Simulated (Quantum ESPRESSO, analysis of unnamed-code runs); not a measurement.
## Vibrations at Mg_Al-H in AlP (F-43m) from displaced atoms (Quantum ESPRESSO)

Aim: the highest vibrational modes at Mg_Al-H in AlP (F-43m), charge 0, from forces under small displacements. Model: a cell of 64 host atoms with 1 Mg put on a site of the host and 1 H added.

Calculated with Quantum ESPRESSO 7.5; Quantum ESPRESSO plane-wave DFT, PBE, GBRV 1.5 PBE potentials; relaxation and finite-displacement force constants of a defect supercell.

## Step 1: Set-up

The cell holds 65 atoms: 31 Al, 32 P, 1 Mg and 1 H. Its edges and angles: a = 11.011 Å, b = 11.011 Å, c = 11.011 Å, α = 90.0°, β = 90.0°, γ = 90.0°. It derives from AlP. Nearest the centre at fractional (0.375, 0.375, 0.375): P8 at 0.01 Å, H65 at 1.43 Å, Mg57 at 2.37 Å, Al12 at 2.38 Å, Al19 at 2.40 Å, Al34 at 2.41 Å, P6 at 3.86 Å, P7 at 3.88 Å.

The host's cell was relaxed beforehand at this level; the supercell's shortest repeat is 11.0 Å, and it is sampled at the zone centre.

## Step 2: Relaxation

Harmonic modes want a structure without forces; the start is slightly displaced and has no symmetry.

pw.in reads:

```
&CONTROL
  calculation = 'relax'
  prefix = 'pwscf'
  outdir = './tmp'
  pseudo_dir = './pseudo'
  tprnfor = .true.
  disk_io = 'low'
  nstep = 90
  forc_conv_thr = 0.00047
  etot_conv_thr = 0.0001
/
&SYSTEM
  ibrav = 0
  nat = 65
  ntyp = 4
  ecutwfc = 45
  ecutrho = 360
  nbnd = 140
  occupations = 'smearing'
  smearing = 'fd'
  degauss = 0.00073499
  nosym = .true.
/
&ELECTRONS
  conv_thr = 6d-08
  electron_maxstep = 100
  mixing_beta = 0.5
/
&IONS
  ion_dynamics = 'bfgs'
/
ATOMIC_SPECIES
Al    26.9815 al_pbe_v1.uspp.F.UPF
P     30.9738 p_pbe_v1.5.uspp.F.UPF
Mg    24.3050 mg_pbe_v1.4.uspp.F.UPF
H      1.0080 h_pbe_v1.4.uspp.F.UPF
CELL_PARAMETERS angstrom
  11.0114430712    0.0000000000    0.0000000000
   0.0000000000    0.0000000000  -11.0114430712
   0.0000000000   11.0114430712    0.0000000000
ATOMIC_POSITIONS crystal
Al    -0.0002972331   -0.0009321721   -0.0034202701
Al    -0.0013472021    0.2512519693    0.2472403214
Al     0.2495800821    0.0000124348    0.2487570526
Al     0.2532775297    0.2535885524   -0.0011867712
P      0.1252513868    0.1260727966    0.3737214886
P      0.1294128563    0.3778254746    0.1247727699
P      0.3785530943    0.1257812661    0.1261110500
P      0.3756123420    0.3755585177    0.3743147719
Al     0.0008209073   -0.0009545176    0.5003915135
Al     0.0009987684    0.2489575184    0.7493486914
Al     0.2510740604   -0.0005581187    0.7519697798
Al     0.2508948580    0.2476099764    0.4984631100
P      0.1267190919    0.1248846627    0.8741876522
P      0.1264332234    0.3753286088    0.6268576192
P      0.3770973129    0.1237928155    0.6242112999
P      0.3745908284    0.3746644582    0.8734799462
Al    -0.0012211984    0.5001042898   -0.0003972721
Al    -0.0010235491    0.7487242218    0.2528537289
Al     0.2488355589    0.5000245699    0.2485352195
Al     0.2511175912    0.7506791470    0.0012267124
P      0.1264122752    0.6282857957    0.3738711299
P      0.1230321779    0.8750489616    0.1244187538
P      0.3757277578    0.6235204287    0.1246574728
P      0.3759712150    0.8724738065    0.3752427446
Al     0.0005630408    0.4995415061    0.5001153306
Al    -0.0016431412    0.7481136237    0.7506141087
Al     0.2518849594    0.5022832699    0.7524896730
Al     0.2498483162    0.7498959599    0.4979585379
P      0.1248286485    0.6231063525    0.8758266496
P      0.1249978615    0.8762329874    0.6257879057
P      0.3757261699    0.6250201853    0.6232260648
P      0.3769837008    0.8775584095    0.8733287343
Al     0.5013291568   -0.0013605879   -0.0012050777
Al     0.5017220328    0.2475858708    0.2497346602
Al     0.7502274681    0.0022257181    0.2494258655
Al     0.7502239019    0.2496909417    0.0007636279
P      0.6256157454    0.1243675438    0.3721004581
P      0.6267577321    0.3745935554    0.1239237776
P      0.8763821657    0.1234689766    0.1263656496
P      0.8752718191    0.3730761503    0.3751764020
Al     0.5003803949    0.0000798835    0.5021601285
Al     0.4998185272    0.2503963445    0.7505265700
Al     0.7492602059    0.0010524097    0.7502006242
Al     0.7492568626    0.2521772381    0.5016828461
P      0.6250947959    0.1244698682    0.8762490815
P      0.6259257992    0.3730754907    0.6260865733
P      0.8747599362    0.1222168542    0.6245955702
P      0.8739006127    0.3731886156    0.8754215067
Al     0.4997319285    0.5002526723   -0.0006813064
Al     0.5005762403    0.7479051380    0.2506523975
Al     0.7507512999    0.4996899583    0.2474175235
Al     0.7494362126    0.7481355631   -0.0004790844
P      0.6255742898    0.6229630975    0.3744113802
P      0.6242160083    0.8771474389    0.1263165697
P      0.8768256942    0.6254231871    0.1245053690
P      0.8735831133    0.8742812180    0.3786870656
Mg     0.5022962377    0.4957920419    0.4999410735
Al     0.5006289821    0.7494112300    0.7478066077
Al     0.7513057039    0.4988380553    0.7530856983
Al     0.7510659127    0.7519551993    0.4974433890
P      0.6249981414    0.6253956342    0.8739608218
P      0.6258167269    0.8778335708    0.6238742283
P      0.8742524030    0.6238361253    0.6248198793
P      0.8739152990    0.8742797841    0.8716308848
H      0.2999780288    0.2994702640    0.3013053935
K_POINTS gamma
```

The run is started by

```bash
> OMP_NUM_THREADS=1 mpirun -n 4 pw.x -in pw.in > pw.out
```

The program printed:

```text
[shortened: banners, details of potentials and solvers, and blank lines are left out]
     gamma-point specific algorithms are used
     bravais-lattice index     =            0
     lattice parameter (alat)  =      20.8086  a.u.
     unit-cell volume          =    9010.0938 (a.u.)^3
     number of atoms/cell      =           65
     number of atomic types    =            4
     number of electrons       =       264.00
     number of Kohn-Sham states=          140
     kinetic-energy cutoff     =      45.0000  Ry
     charge density cutoff     =     360.0000  Ry
     scf convergence threshold =      6.0E-08
     mixing beta               =       0.5000
     number of iterations used =            8  plain     mixing
     energy convergence thresh.=      1.0E-04
     force convergence thresh. =      4.7E-04
     Exchange-correlation=  SLA  PW   PBX  PBC
                           (   1   4   3   4   0   0   0)
     nstep                     =           90
     crystal axes: (cart. coord. in units of alat)
               a(1) = (   1.000000   0.000000   0.000000 )
               a(2) = (   0.000000   0.000000  -1.000000 )
               a(3) = (   0.000000   1.000000   0.000000 )
     PseudoPot. # 1 for Al read from file:
     al_pbe_v1.uspp.F.UPF
     Pseudo is Ultrasoft + core correction, Zval =  3.0
[...]
PseudoPot. # 2 for P  read from file:
     p_pbe_v1.5.uspp.F.UPF
     Pseudo is Ultrasoft + core correction, Zval =  5.0
[...]
PseudoPot. # 3 for Mg read from file:
     mg_pbe_v1.4.uspp.F.UPF
     Pseudo is Ultrasoft, Zval = 10.0
[...]
PseudoPot. # 4 for H  read from file:
     h_pbe_v1.4.uspp.F.UPF
     Pseudo is Ultrasoft, Zval =  1.0
     atomic species   valence    mass     pseudopotential
     Al                3.00    26.98150     Al( 1.00)
     P                 5.00    30.97380     P ( 1.00)
     Mg               10.00    24.30500     Mg( 1.00)
     H                 1.00     1.00800     H ( 1.00)
     No symmetry found
     site n.     atom                  positions (alat units)
         1        Al     tau(   1) = (  -0.0002972  -0.0034203   0.0009322  )
         2        Al     tau(   2) = (  -0.0013472   0.2472403  -0.2512520  )
         3        Al     tau(   3) = (   0.2495801   0.2487571  -0.0000124  )
         4        Al     tau(   4) = (   0.2532775  -0.0011868  -0.2535886  )
[...]
number of k points=     1  Fermi-Dirac smearing, width (Ry)=  0.0007
                       cart. coord. in units 2pi/alat
        k(    1) = (   0.0000000   0.0000000   0.0000000), wk =   2.0000000
     Dense  grid:   519643 G-vectors     FFT dimensions: ( 125, 125, 125)
     Smooth grid:   183911 G-vectors     FFT dimensions: (  90,  90,  90)
     starting charge     263.6182, renormalised to     264.0000
     Self-consistent Calculation
     iteration #  1     ecut=    45.00 Ry     beta= 0.50
     total energy              =    -832.94359651 Ry
     estimated scf accuracy    <       3.33314064 Ry
     iteration #  2     ecut=    45.00 Ry     beta= 0.50
     total energy              =    -833.45846905 Ry
     estimated scf accuracy    <       0.49826758 Ry
     iteration #  3     ecut=    45.00 Ry     beta= 0.50
     total energy              =    -833.51597125 Ry
     estimated scf accuracy    <       0.26283779 Ry
[...]
estimated scf accuracy    <       0.00000129 Ry
[... 185 further cycles ...]
     iteration #  5     ecut=    45.00 Ry     beta= 0.50
     total energy              =    -833.62436957 Ry
     estimated scf accuracy    <          8.0E-09 Ry
     iteration #  6     ecut=    45.00 Ry     beta= 0.50
     total energy              =    -833.62436958 Ry
     estimated scf accuracy    <          9.1E-10 Ry
     iteration #  7     ecut=    45.00 Ry     beta= 0.50
     End of self-consistent calculation
          k = 0.0000 0.0000 0.0000 ( 22981 PWs)   bands (ev):
   -69.9853 -36.8216 -36.7296 -36.7293  -6.7362  -6.2698  -5.7289  -5.7283
    -5.7000  -5.6998  -5.5955  -5.4128  -5.0838  -5.0836  -5.0707  -5.0689
    -5.0682  -5.0460  -5.0457  -5.0416  -5.0061  -5.0057  -4.9749  -4.9475
    -4.8852  -4.8850  -4.7203  -4.3439  -4.3059  -4.3054  -4.2590  -4.2510
[...]
the Fermi energy is     5.1830 ev
!    total energy              =    -833.62436958 Ry
     estimated scf accuracy    <          2.6E-10 Ry
     smearing contrib. (-TS)   =      -0.00000000 Ry
     internal energy E=F+TS    =    -833.62436958 Ry
     The total energy is F=E-TS. E is the sum of the following terms:
     one-electron contribution =     -30.61709522 Ry
     hartree contribution      =     126.66117266 Ry
     xc contribution           =    -340.94153834 Ry
     ewald contribution        =    -588.72690868 Ry
     convergence has been achieved in   7 iterations
     Forces acting on atoms (cartesian axes, Ry/au):
     atom    1 type  1   force =    -0.00011554   -0.00011369    0.00031683
     atom    2 type  1   force =    -0.00025666    0.00022495    0.00013988
     atom    3 type  1   force =     0.00005888    0.00017954    0.00020554
     atom    4 type  1   force =     0.00011147   -0.00030115   -0.00002515
[...]
Total force =     0.002546     Total SCF correction =     0.000032
     Energy error            =      1.3E-05 Ry
     Gradient error          =      4.8E-04 Ry/Bohr
     number of scf cycles    =  24
     number of bfgs steps    =  23
     energy             old  =    -833.6243563466 Ry
     energy             new  =    -833.6243695760 Ry
     CASE: energy            _new < energy            _old
     new trust radius        =       0.0071313865 bohr
     new conv_thr            =       0.0000000006 Ry
ATOMIC_POSITIONS (crystal)
Al               0.0009143164        0.0003010365        0.0001896052
Al               0.0009884106        0.2512335032        0.2512743605
Al               0.2519169833        0.0003663852        0.2512482580
Al               0.2518785857        0.2511667110        0.0002849960
[...]
Self-consistent Calculation
     iteration #  1     ecut=    45.00 Ry     beta= 0.50
     total energy              =    -833.62437841 Ry
     estimated scf accuracy    <       0.00000351 Ry
     iteration #  2     ecut=    45.00 Ry     beta= 0.50
     total energy              =    -833.62437898 Ry
     estimated scf accuracy    <       0.00000118 Ry
     iteration #  3     ecut=    45.00 Ry     beta= 0.50
     total energy              =    -833.62437926 Ry
     estimated scf accuracy    <       0.00000026 Ry
[...]
estimated scf accuracy    <       0.00000005 Ry
     iteration #  5     ecut=    45.00 Ry     beta= 0.50
     total energy              =    -833.62437938 Ry
     estimated scf accuracy    <          8.3E-09 Ry
     iteration #  6     ecut=    45.00 Ry     beta= 0.50
     total energy              =    -833.62437938 Ry
     estimated scf accuracy    <          1.4E-09 Ry
     iteration #  7     ecut=    45.00 Ry     beta= 0.50
     End of self-consistent calculation
          k = 0.0000 0.0000 0.0000 ( 22981 PWs)   bands (ev):
   -69.9865 -36.8225 -36.7308 -36.7306  -6.7361  -6.2702  -5.7284  -5.7282
    -5.6997  -5.6995  -5.5955  -5.4143  -5.0836  -5.0833  -5.0704  -5.0686
    -5.0681  -5.0458  -5.0455  -5.0417  -5.0056  -5.0051  -4.9748  -4.9489
    -4.8852  -4.8852  -4.7199  -4.3436  -4.3056  -4.3049  -4.2587  -4.2524
[...]
the Fermi energy is     5.1827 ev
!    total energy              =    -833.62437938 Ry
     estimated scf accuracy    <          3.6E-10 Ry
     smearing contrib. (-TS)   =      -0.00000000 Ry
     internal energy E=F+TS    =    -833.62437938 Ry
     The total energy is F=E-TS. E is the sum of the following terms:
     one-electron contribution =     -30.60317525 Ry
     hartree contribution      =     126.65386389 Ry
     xc contribution           =    -340.94115578 Ry
     ewald contribution        =    -588.73391225 Ry
     convergence has been achieved in   7 iterations
     Forces acting on atoms (cartesian axes, Ry/au):
     atom    1 type  1   force =     0.00001476    0.00003247    0.00010176
     atom    2 type  1   force =    -0.00010832    0.00017867    0.00008244
     atom    3 type  1   force =     0.00008708    0.00013863    0.00012618
     atom    4 type  1   force =     0.00012886   -0.00017649    0.00008058
[...]
Total force =     0.001876     Total SCF correction =     0.000040
     Energy error            =      9.8E-06 Ry
     Gradient error          =      3.4E-04 Ry/Bohr
     bfgs converged in  25 scf cycles and  24 bfgs steps
     (criteria: energy <  1.0E-04 Ry, force <  4.7E-04 Ry/Bohr)
     End of BFGS Geometry Optimization
     Final energy             =    -833.6243793845 Ry
Begin final coordinates
ATOMIC_POSITIONS (crystal)
Al               0.0009143164        0.0003010365        0.0001896052
Al               0.0009884106        0.2512335032        0.2512743605
Al               0.2519169833        0.0003663852        0.2512482580
Al               0.2518785857        0.2511667110        0.0002849960
[...]
End final coordinates
   JOB DONE.
```

It took 25 min on 4 MPI ranks of Arm Neoverse V1, shared host; peak memory 2.9 GiB; 1.7 h of CPU time.

Relaxation path (22 of 25):

```csv
step,energy less that of the first step (eV)
0,0.0000
1,-0.3253
2,-0.5841
3,-0.7228
5,-0.8046
6,-0.8477
7,-0.8665
8,-0.8723
9,-0.8785
10,-0.8830
11,-0.8849
13,-0.8883
14,-0.8894
15,-0.8904
16,-0.8913
17,-0.8922
18,-0.8928
19,-0.8933
21,-0.8939
22,-0.8941
23,-0.8943
24,-0.8944
```

The atoms that moved most (Å):

```csv
atom,dx,dy,dz,length
P8,-0.183,-0.178,0.190,0.318
H65,-0.174,-0.183,0.189,0.315
Mg57,0.071,0.092,-0.134,0.177
Al12,-0.065,0.122,0.036,0.143
P31,-0.096,0.072,-0.052,0.131
P53,0.051,-0.088,-0.073,0.125
Al19,-0.042,-0.048,-0.101,0.119
Al34,0.092,-0.061,0.035,0.115
```

From the first step to the last the energy fell by 0.894 eV, and the largest move was 0.32 Å (P8 and 1 other atom alike).

## Step 3: Displaced atoms

Forces at +u and −u give one row of force constants by a central difference; the threshold is tighter, since small differences of forces are read.

5 atoms, the light atom and those nearest to it (P8, Al12, Al19, Al34 and H65) are moved by ±0.015 Å along x, y and z, one at a time: 30 runs. The first:

pw.in reads:

```
&CONTROL
  calculation = 'scf'
  prefix = 'pwscf'
  outdir = './tmp'
  pseudo_dir = './pseudo'
  tprnfor = .true.
  disk_io = 'low'
/
&SYSTEM
  ibrav = 0
  nat = 65
  ntyp = 4
  ecutwfc = 45
  ecutrho = 360
  nbnd = 140
  occupations = 'smearing'
  smearing = 'fd'
  degauss = 0.00073499
  nosym = .true.
/
&ELECTRONS
  conv_thr = 1d-09
  electron_maxstep = 100
  mixing_beta = 0.5
  startingpot = 'file'
  startingwfc = 'file'
/
ATOMIC_SPECIES
Al    26.9815 al_pbe_v1.uspp.F.UPF
P     30.9738 p_pbe_v1.5.uspp.F.UPF
Mg    24.3050 mg_pbe_v1.4.uspp.F.UPF
H      1.0080 h_pbe_v1.4.uspp.F.UPF
CELL_PARAMETERS angstrom
  11.0114430712    0.0000000000    0.0000000000
   0.0000000000    0.0000000000  -11.0114430712
   0.0000000000   11.0114430712    0.0000000000
ATOMIC_POSITIONS crystal
Al     0.0009143164    0.0003010365    0.0001896052
Al     0.0009884106    0.2512335032    0.2512743605
[... 5 atom lines left out ...]
P      0.3603128485    0.3583171388    0.3581886942
[... 3 atom lines left out ...]
Al     0.2449635887    0.2443856403    0.5095331415
[... 6 atom lines left out ...]
Al     0.2450012618    0.5091603860    0.2441765475
[... 14 atom lines left out ...]
Al     0.5100660215    0.2443977920    0.2442385708
[... 22 atom lines left out ...]
Mg     0.5087221843    0.5079760888    0.5083131200
[... 7 atom lines left out ...]
H      0.2841454350    0.2823484611    0.2847253925
K_POINTS gamma
```

The program printed:

```text
[shortened: banners, details of potentials and solvers, and blank lines are left out]
[banner, memory and clock lines left out]
     gamma-point specific algorithms are used
     bravais-lattice index     =            0
     lattice parameter (alat)  =      20.8086  a.u.
     unit-cell volume          =    9010.0938 (a.u.)^3
     number of atoms/cell      =           65
     number of atomic types    =            4
     number of electrons       =       264.00
     number of Kohn-Sham states=          140
     kinetic-energy cutoff     =      45.0000  Ry
     charge density cutoff     =     360.0000  Ry
     scf convergence threshold =      1.0E-09
     mixing beta               =       0.5000
     number of iterations used =            8  plain     mixing
     Exchange-correlation=  SLA  PW   PBX  PBC
                           (   1   4   3   4   0   0   0)
     crystal axes: (cart. coord. in units of alat)
               a(1) = (   1.000000   0.000000   0.000000 )
[...]
The initial density is read from file :
     ./tmp/pwscf.save/charge-density
     Self-consistent Calculation
     iteration #  1     ecut=    45.00 Ry     beta= 0.50
     total energy              =    -833.62183429 Ry
     estimated scf accuracy    <       0.00713468 Ry
     iteration #  2     ecut=    45.00 Ry     beta= 0.50
[...]
total energy              =    -833.62427177 Ry
     estimated scf accuracy    <          4.2E-09 Ry
     iteration # 10     ecut=    45.00 Ry     beta= 0.50
[...]
k = 0.0000 0.0000 0.0000 ( 22981 PWs)   bands (ev):
   -69.9823 -36.8181 -36.7267 -36.7264  -6.7273  -6.2608  -5.7286  -5.7281
[...]
the Fermi energy is     5.1825 ev
!    total energy              =    -833.62427177 Ry
     estimated scf accuracy    <          7.1E-10 Ry
[...]
convergence has been achieved in  10 iterations
     Forces acting on atoms (cartesian axes, Ry/au):
     atom    1 type  1   force =    -0.00000502    0.00003984    0.00009430
[...]
Total force =     0.010690     Total SCF correction =     0.000055
```

Elapsed: 65 s, on 4 MPI ranks; peak memory 2.6 GiB; 4.3 min of CPU time.

Force on H65 when it is itself moved (eV/Å):

```csv
move,Fx,Fy,Fz
−x,0.0989,0.0842,-0.0944
+x,-0.1047,-0.1011,0.0963
−y,0.0884,0.0920,-0.0930
+y,-0.0969,-0.1058,0.0947
−z,-0.0998,-0.1025,0.1040
+z,0.0909,0.0853,-0.1049
```

The 30 runs took 32 min together.

## Step 4: The modes

The force constants among the moved atoms are symmetrised, corrected on the diagonal by the sum over all atoms, weighted by the masses and diagonalised.

Frequencies (cm⁻¹): 157, 170, 170, 281, 285, 319, 323, 324, 333, 346, 357, 359, 427, 427, 2316.

The highest, neighbours within 1.3 cm⁻¹ together:

```csv
mode (cm⁻¹),modes,mostly on,share
2316,1,H65,0.97
427,2,H65,0.56
359,1,3 Al atoms,0.82
357,1,3 Al atoms,0.84
346,1,3 Al atoms,1.00
333,1,3 Al atoms,1.00
324,1,3 Al atoms,0.85
323,1,3 Al atoms,0.85
```

With one mass changed (modes that lie mostly on that atom and can be followed):

```csv
atom,new mass (u),mode (cm⁻¹),with the new mass (cm⁻¹),old over new
H65,2.014,2316,1663,1.393
```

## Step 5: Outcome

```yaml
atoms_displaced: 5
highest_modes: 2316, 427 (2 modes), 359, 357 cm⁻¹
highest_mode_lies_on: H65, share 0.97
```

The highest mode lies at 2316 cm⁻¹, with a share of 0.97 on H65. In the relaxed cell the nearest neighbours of H65 are P8 at 1.43 Å, Al12 at 2.55 Å and Al34 at 2.56 Å. A mass of 2.01 u on H65 moves the 2316 cm⁻¹ mode to 1663 cm⁻¹, a ratio of 1.393 against 1.414 for the atom alone on a fixed wall. The host's spectrum isn't part of this session; modes inside it are discrete here only because the other atoms are held. The runs told in this session's steps took 57 min of wall time together, on 4 MPI ranks. Limits: harmonic modes at zero temperature, one cell at the zone centre, and PBE's own bond lengths, which move frequencies by a few per cent; hydrogen in a bridge or a short hydrogen bond is strongly anharmonic, and modes on the outer displaced atoms depend on the cut.

[Logs are printed without paths, hosts, clocks, repeated set-up lines and the standing remarks that a program may print on its own settings, such as how far it seeks lower states.]

[Hosts, paths, dates, database ids (printed as entryN), source tags and the programs' standing remarks are cut or masked in the printed files.]
